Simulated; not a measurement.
# Y/SnS2/Y: the effect of an inserted layer, part 2 of 6

Aim: how does a layer inserted at one face change the conductance of Y/SnS2/Y? Both electrodes are Y hcp(0001); the barrier is SnS2 1T layers (two layers in the relaxed core). In the first transport cell, after relaxation, the nearest pair of electrode and barrier is Y–S at 2.57 Å, along the normal, at the lower face and Y–S at 2.57 Å, along the normal, at the upper one. Added layers are forced onto the same net, whatever their own spacing. All share a net of side 3.68 Å, which strains the lower electrode by +0.5 % and the barrier by +0.0 %, against typed lattice constants near PBE's. The first steps treat the bulk electrodes alone.

PBE+D3(BJ) DFT, plane waves, PAW files (the session's first sound run).

So far: The starting structure; Layer spacing of the electrode.

## 3. Relaxing the interfaces, 14 atoms

System of this step: Y/SnS2/Y. The cell holds 14 atoms: 8 Y, 4 S and 2 Sn. Its edges and angles: a = 3.680 Å, b = 3.680 Å, c = 47.605 Å, α = 90.0°, β = 90.0°, γ = 120.0°. Vacuum lies along c.

The starting distances are typed guesses, too rough for a quantity that is exponential in distance. A short slab in vacuum serves: only the barrier and the layers next to it are taken over, and later cells can add or drop layers in the barrier's middle. The dipole correction removes the field that unlike faces would set up across the vacuum. Dispersion is added because the sheets are held by van der Waals forces.

input.yaml

```yaml
crystal:
  lattice:
    - [3.68, 0.0, 0.0]
    - [-1.84, 3.1869734859, 0.0]
    - [0.0, 0.0, 47.6049344262]
  atoms:
    - { symbol: "Y", position: [0.33333333, 0.66666667, 0.1680498061] }
    - { symbol: "Y", position: [0.0, 0.0, 0.2273746591] }
    - { symbol: "Y", position: [0.33333333, 0.66666667, 0.2866995121] }
    - { symbol: "Y", position: [0.0, 0.0, 0.3460243652] }
    - { symbol: S, position: [0.0, 0.0, 0.4069424199] }
    - { symbol: Sn, position: [0.66666667, 0.33333333, 0.438031634] }
    - { symbol: S, position: [0.33333333, 0.66666667, 0.4691208481] }
    - { symbol: S, position: [0.0, 0.0, 0.5308791519] }
    - { symbol: Sn, position: [0.66666667, 0.33333333, 0.561968366] }
    - { symbol: S, position: [0.33333333, 0.66666667, 0.5930575801] }
    - { symbol: "Y", position: [0.33333333, 0.66666667, 0.6539756348] }
    - { symbol: "Y", position: [0.66666667, 0.33333333, 0.7133004879] }
    - { symbol: "Y", position: [0.33333333, 0.66666667, 0.7726253409] }
    - { symbol: "Y", position: [0.66666667, 0.33333333, 0.8319501939] }
kpoints:
  mp_grid: { grid: [8, 8, 1] }
scf:
  occupations: { method: fermi_dirac, width: 0.1 }
  max_iter: 150
hamiltonian:
  xc: pbe
  dispersion: d3bj
efield:
  axis: 3
  dipole_correction: true
relax:
  f_tol: 0.04
  max_steps: 60
output:
  forces: true
```

Run with:

```sh
dft run input.yaml --threads 4 --pin off --max-ram 10240MiB --backend cpu --events-out ev --progress --plain --runs-dir out
```

Numbers of over 12 decimals in the logs are rounded to 6 here.

Output:

```text
[...]
Crystal: 14 atoms, lattice volume = 558.314 Å³
Basis set: ecut = 420 eV, 10911 PW (Γ), exchange–correlation on 50×50×640 points (8 copies of the dense FFT grid, shifted against one another)
Bands: 84, of which v1, the nominal top of the filled ones, is band 70 counted from 1 (69 counted from 0)
Symmetry: 6 space group operations
[...]
k-points: 10 of 64 (time reversal used)
[...]
SCF iter   1: F=—  HF=-46452.492000 eV  |F-HF|=—  |Δ(HF+E_count)|=         —  Δρ=1.07e-2  dr2=1.04e2  ethr=1.77e-3  p=0.001 e·Å  D=2.66e-4 V/Å  ΔV_dip=-0.01 eV  dr2_dipole=2.33e-1  V_vac-E_F(+/−)=3.20/3.22 eV  ⟨swp⟩=9.0  Hψ=3474  notcnv=0
efield: sawtooth ramp at fractional position 0.9500 (placed from the atoms, in the widest stretch of the axis that holds none; the zero of the levels goes with the place), width 0.1000; the density the first Hamiltonian is built on has a dipole p = 0.001 e·Å; the dipole correction subtracts the counter field D = 2.66e-4 V/Å, which shifts the + side's vacuum level by -0.01 eV against the − side's; the planar-averaged density in the ramp window peaks in size at 1.9e-4 e/Å³
[...]
SCF iter   2: F=—  HF=-46451.776393 eV  |F-HF|=—  |Δ(HF+E_count)|=   7.16e-1  Δρ=2.84e-3  dr2=2.56e0  ethr=1.77e-3  p=-0.000 e·Å  D=-4.75e-5 V/Å  ΔV_dip=0.00 eV  dr2_dipole=2.49e-3  V_vac-E_F(+/−)=3.23/3.23 eV  ⟨swp⟩=3.6  Hψ=1061  notcnv=0
[...]
SCF iter   7: F=-46451.753169 eV  HF=-46451.753173 eV  |F-HF|=4.29e-6  |Δ(HF+E_count)|=   3.21e-6  Δρ=1.45e-5  dr2=6.81e-6  ethr=2.86e-8  p=-0.000 e·Å  D=-3.17e-6 V/Å  ΔV_dip=0.00 eV  dr2_dipole=7.96e-10  V_vac-E_F(+/−)=3.34/3.34 eV  ⟨swp⟩=4.8  Hψ=2988  notcnv=0
WARN: efield: at this solve's end the planar-averaged density reaches 8.20e-5 e/Å³ inside the ramp window [0.9290, 0.0710] (bound 1e-5 e/Å³); the window's nearer edge stands 4.62 Å from this solve's nearest atom along the axis. Its work functions, free energy, forces, stress, dipole, levels and responses can be off, and this figure does not tell by how much. A short vacuum, a low `basis.ecutwfc` or `basis.ecutrho_ratio` and negative occupations (`scf.occupations.method`) can put density there. See the manual's quickstart, § The vacuum guard
SCF 1 converged in 7 iterations: F = -46451.753169 eV  dr2 = 6.81e-6
[...]
relax step   1: F+E_penalty+E_count = -46451.75316887 eV  Δ(F+E_penalty+E_count) = +0.000e0 eV  max|allowed force component| = 1.640e0 eV/Å  Δτ_max = 0.0000 Å  (7 SCF iters, dr2 threshold 4.00e-5 eV, accepted)
[...]
SCF iter   1: F=—  HF=-46452.468682 eV  |F-HF|=—  |Δ(HF+E_count)|=         —  Δρ=7.72e-3  dr2=2.00e1  ethr=3.10e-3  p=-0.000 e·Å  D=-3.17e-6 V/Å  ΔV_dip=0.00 eV  dr2_dipole=4.57e-3  V_vac-E_F(+/−)=3.42/3.42 eV  ⟨swp⟩=4.8  Hψ=1881  notcnv=0
efield: sawtooth ramp at fractional position 0.9500 (handed on by an earlier solve), width 0.1000; the density the first Hamiltonian is built on has a dipole p = -0.000 e·Å; the dipole correction subtracts the counter field D = -3.17e-6 V/Å, which shifts the + side's vacuum level by +0.00 eV against the − side's; the planar-averaged density in the ramp window peaks in size at 4.4e-5 e/Å³
[...]
SCF iter   2: F=—  HF=-46452.220753 eV  |F-HF|=—  |Δ(HF+E_count)|=   2.48e-1  Δρ=3.92e-3  dr2=1.52e0  ethr=3.10e-3  p=0.000 e·Å  D=3.37e-5 V/Å  ΔV_dip=-0.00 eV  dr2_dipole=1.92e-3  V_vac-E_F(+/−)=3.12/3.12 eV  ⟨swp⟩=2.1  Hψ=1145  notcnv=0
[...]
SCF iter   6: F=-46452.183473 eV  HF=-46452.183517 eV  |F-HF|=4.48e-5  |Δ(HF+E_count)|=   1.14e-5  Δρ=5.98e-5  dr2=7.49e-5  ethr=7.14e-8  p=-0.000 e·Å  D=-1.36e-5 V/Å  ΔV_dip=0.00 eV  dr2_dipole=5.27e-12  V_vac-E_F(+/−)=3.32/3.32 eV  ⟨swp⟩=4.0  Hψ=3485  notcnv=0
[...]
SCF 2 converged in 6 iterations: F = -46452.183473 eV  dr2 = 7.49e-5
relax step   2: F+E_penalty+E_count = -46452.18347258 eV  Δ(F+E_penalty+E_count) = -4.303e-1 eV  max|allowed force component| = 5.618e-1 eV/Å  Δτ_max = 0.1989 Å  (6 SCF iters, dr2 threshold 1.00e-4 eV, accepted)
SCF iter   1: F=—  HF=-46452.321499 eV  |F-HF|=—  |Δ(HF+E_count)|=         —  Δρ=7.63e-3  dr2=1.21e1  ethr=3.10e-3  p=-0.000 e·Å  D=-1.36e-5 V/Å  ΔV_dip=0.00 eV  dr2_dipole=4.10e-4  V_vac-E_F(+/−)=3.31/3.31 eV  ⟨swp⟩=5.0  Hψ=1915  notcnv=0
[...]
SCF iter   7: F=-46452.120305 eV  HF=-46452.120311 eV  |F-HF|=5.72e-6  |Δ(HF+E_count)|=   5.23e-7  Δρ=2.25e-5  dr2=1.08e-5  ethr=1.41e-8  p=-0.000 e·Å  D=-3.26e-5 V/Å  ΔV_dip=0.00 eV  dr2_dipole=7.69e-8  V_vac-E_F(+/−)=3.33/3.33 eV  ⟨swp⟩=5.0  Hψ=3018  notcnv=0
[...]
SCF 3 converged in 7 iterations: F = -46452.120305 eV  dr2 = 1.08e-5
[...]
relax step   3: F+E_penalty+E_count = -46452.12030481 eV  Δ(F+E_penalty+E_count) = +6.317e-2 eV  max|allowed force component| = 1.075e0 eV/Å  Δτ_max = 0.1939 Å  (7 SCF iters, dr2 threshold 1.97e-5 eV, rejected (line search))
[...]
relax step   4: F+E_penalty+E_count = -46452.23903470 eV  Δ(F+E_penalty+E_count) = -5.556e-2 eV  max|allowed force component| = 1.329e-1 eV/Å  Δτ_max = 0.0932 Å  (10 SCF iters, accepted)
[...]
relax step   5: F+E_penalty+E_count = -46452.24742812 eV  Δ(F+E_penalty+E_count) = -8.393e-3 eV  max|allowed force component| = 5.892e-2 eV/Å  Δτ_max = 0.0962 Å  (10 SCF iters, accepted)
SCF iter   1: F=—  HF=-46452.249213 eV  |F-HF|=—  |Δ(HF+E_count)|=         —  Δρ=8.52e-4  dr2=1.26e-1  ethr=1.53e-3  p=-0.000 e·Å  D=-2.73e-5 V/Å  ΔV_dip=0.00 eV  dr2_dipole=3.82e-5  V_vac-E_F(+/−)=3.34/3.34 eV  ⟨swp⟩=2.2  Hψ=1133  notcnv=0
[...]
SCF iter   8: F=-46452.248277 eV  HF=-46452.248277 eV  |F-HF|=2.75e-8  |Δ(HF+E_count)|=   2.00e-8  Δρ=9.29e-7  dr2=3.79e-8  ethr=7.14e-11  p=-0.000 e·Å  D=-2.71e-5 V/Å  ΔV_dip=0.00 eV  dr2_dipole=8.80e-13  V_vac-E_F(+/−)=3.34/3.34 eV  ⟨swp⟩=4.6  Hψ=2554  notcnv=0
[...]
SCF 6 converged in 8 iterations: F = -46452.248277 eV  dr2 = 3.79e-8
relax step   6: F+E_penalty+E_count = -46452.24827702 eV  Δ(F+E_penalty+E_count) = -8.489e-4 eV  max|allowed force component| = 9.878e-3 eV/Å  Δτ_max = 0.0225 Å  (8 SCF iters, accepted)
SCF converged after 8 iterations
Free energy (F): -46452.248277 eV
[...]
Internal energy: -46451.596682 eV  (E = F + TS)
E sigma→0 (E₀):  -46451.922480 eV
Entropy (-TS):   -0.651595 eV (-46.542 meV/atom)
Fermi energy:    5.465898 eV
Dipole field:    D = -0.000028 V/Å  (p = -0.000086 e·Å, saw-weighted, corrected)
Work function:   Φ+ = 3.3384 eV   Φ− = 3.3371 eV
Levels:          The Fermi level and band energies are counted from a zero that moves with the ramp; work functions are not
Vacuum region:   at the solve's end the planar-averaged density reaches 3.94e-5 e/Å³ inside the ramp window [0.9290, 0.0710] (bound 1e-5 e/Å³)
[...]
--- Forces (eV/Å), atoms counted from 1 ---
  atom   1  Y      0.00000000     0.00000000     0.00287918
  atom   2  Y      0.00000000    -0.00000000     0.00233964
  atom   3  Y      0.00000000     0.00000000    -0.00072742
  atom   4  Y     -0.00000000    -0.00000000    -0.00685344
  atom   5  S      0.00000000     0.00000000     0.00948100
  atom   6  Sn     0.00000000    -0.00000000    -0.00221274
  atom   7  S      0.00000000     0.00000000    -0.00282170
  atom   8  S      0.00000000     0.00000000     0.00286512
  atom   9  Sn     0.00000000     0.00000000     0.00177028
  atom  10  S     -0.00000000    -0.00000000    -0.00987849
  atom  11  Y      0.00000000    -0.00000000     0.00772845
  atom  12  Y      0.00000000     0.00000000     0.00079099
  atom  13  Y      0.00000000    -0.00000000    -0.00249070
  atom  14  Y      0.00000000     0.00000000    -0.00287463
  max |Σ_I F_I| component: 4.45e-6 eV/Å
--- Relaxed structure (6 steps of the walk, 5 accepted, 0 SCFs on fresh bases) ---
  F+E_penalty+E_count = -46452.24827702 eV   max|allowed force component| = 9.878e-3 eV/Å
  atoms:
    - { symbol: Y, position: [0.333333, 0.666667, 0.175851] }
    - { symbol: Y, position: [-1.3988922775629156e-17, 2.0577834065816974e-17, 0.233176] }
    - { symbol: Y, position: [0.333333, 0.666667, 0.292036] }
    - { symbol: Y, position: [-1.49059004865612e-17, 2.0167011109716435e-17, 0.351083] }
    - { symbol: S, position: [-2.347038318583613e-17, 1.632996462751594e-17, 0.405059] }
    - { symbol: Sn, position: [0.666667, 0.333333, 0.439901] }
    - { symbol: S, position: [0.333333, 0.666667, 0.470599] }
    - { symbol: S, position: [-2.2994005950041935e-17, 1.6543390430449638e-17, 0.529382] }
    - { symbol: Sn, position: [0.666667, 0.333333, 0.560086] }
    - { symbol: S, position: [0.333333, 0.666667, 0.594849] }
    - { symbol: Y, position: [0.333333, 0.666667, 0.648928] }
    - { symbol: Y, position: [0.666667, 0.333333, 0.708029] }
    - { symbol: Y, position: [0.333333, 0.666667, 0.766854] }
    - { symbol: Y, position: [0.666667, 0.333333, 0.824165] }
```

The job ended after 50 s (4 threads of Arm Neoverse V2, shared host; peak memory 1.3 GiB; 3.3 min of CPU time).

The steps of the relaxation:

```
step  energy less that of the first step (eV)  largest force component (eV/Å)
   1                                   0.0000                          1.6401
   2                                  -0.4303                          0.5618
   3                                  -0.3671                          1.0746
   4                                  -0.4859                          0.1329
   5                                  -0.4943                          0.0589
   6                                  -0.4951                          0.0099
```

Relaxation step 3 was tried and not accepted.

Forces are held to the 6 operations that the run works with; a distortion that breaks them can't arise in this run.

The atoms that moved most (Å):

```
atom     dx     dy      dz  length
  Y1  0.000  0.000   0.371   0.371
 Y14  0.000  0.000  -0.371   0.371
  Y2  0.000  0.000   0.276   0.276
 Y13  0.000  0.000  -0.275   0.275
  Y3  0.000  0.000   0.254   0.254
 Y12  0.000  0.000  -0.251   0.251
  Y4  0.000  0.000   0.241   0.241
 Y11  0.000  0.000  -0.240   0.240
```

Final coordinates:

```cif
data_structure
_symmetry_space_group_name_H-M 'P 1'
_symmetry_Int_Tables_number 1
_cell_length_a 3.6800
_cell_length_b 3.6800
_cell_length_c 47.6049
_cell_angle_alpha 90.000
_cell_angle_beta 90.000
_cell_angle_gamma 120.000
_cell_volume 558.31
loop_
_atom_site_label
_atom_site_type_symbol
_atom_site_fract_x
_atom_site_fract_y
_atom_site_fract_z
_atom_site_occupancy
Y1 Y 0.33333 0.66667 0.17585 1
Y2 Y 0.00000 0.00000 0.23318 1
Y3 Y 0.33333 0.66667 0.29204 1
Y4 Y 0.00000 0.00000 0.35108 1
S5 S 0.00000 0.00000 0.40506 1
Sn6 Sn 0.66667 0.33333 0.43990 1
S7 S 0.33333 0.66667 0.47060 1
S8 S 0.00000 0.00000 0.52938 1
Sn9 Sn 0.66667 0.33333 0.56009 1
S10 S 0.33333 0.66667 0.59485 1
Y11 Y 0.33333 0.66667 0.64893 1
Y12 Y 0.66667 0.33333 0.70803 1
Y13 Y 0.33333 0.66667 0.76685 1
Y14 Y 0.66667 0.33333 0.82417 1
```

Numbers from this step:

* free energy: -46452.2483 eV
* Fermi energy: 5.466 eV

The largest force component on a free atom ends at 0.0099 eV/Å. At one or more of this run's solves the program warned of density in the dipole ramp over its bound, where dipole, forces and levels can be off.

(Part 2 of 6 ends here.)

[Logs are printed without paths, hosts, clocks, repeated set-up lines and the standing remarks that a program may print on its own settings, such as how far it seeks lower states.]

[Hosts, paths, dates, database ids (printed as entryN), source tags and the programs' standing remarks are cut or masked in the printed files.]
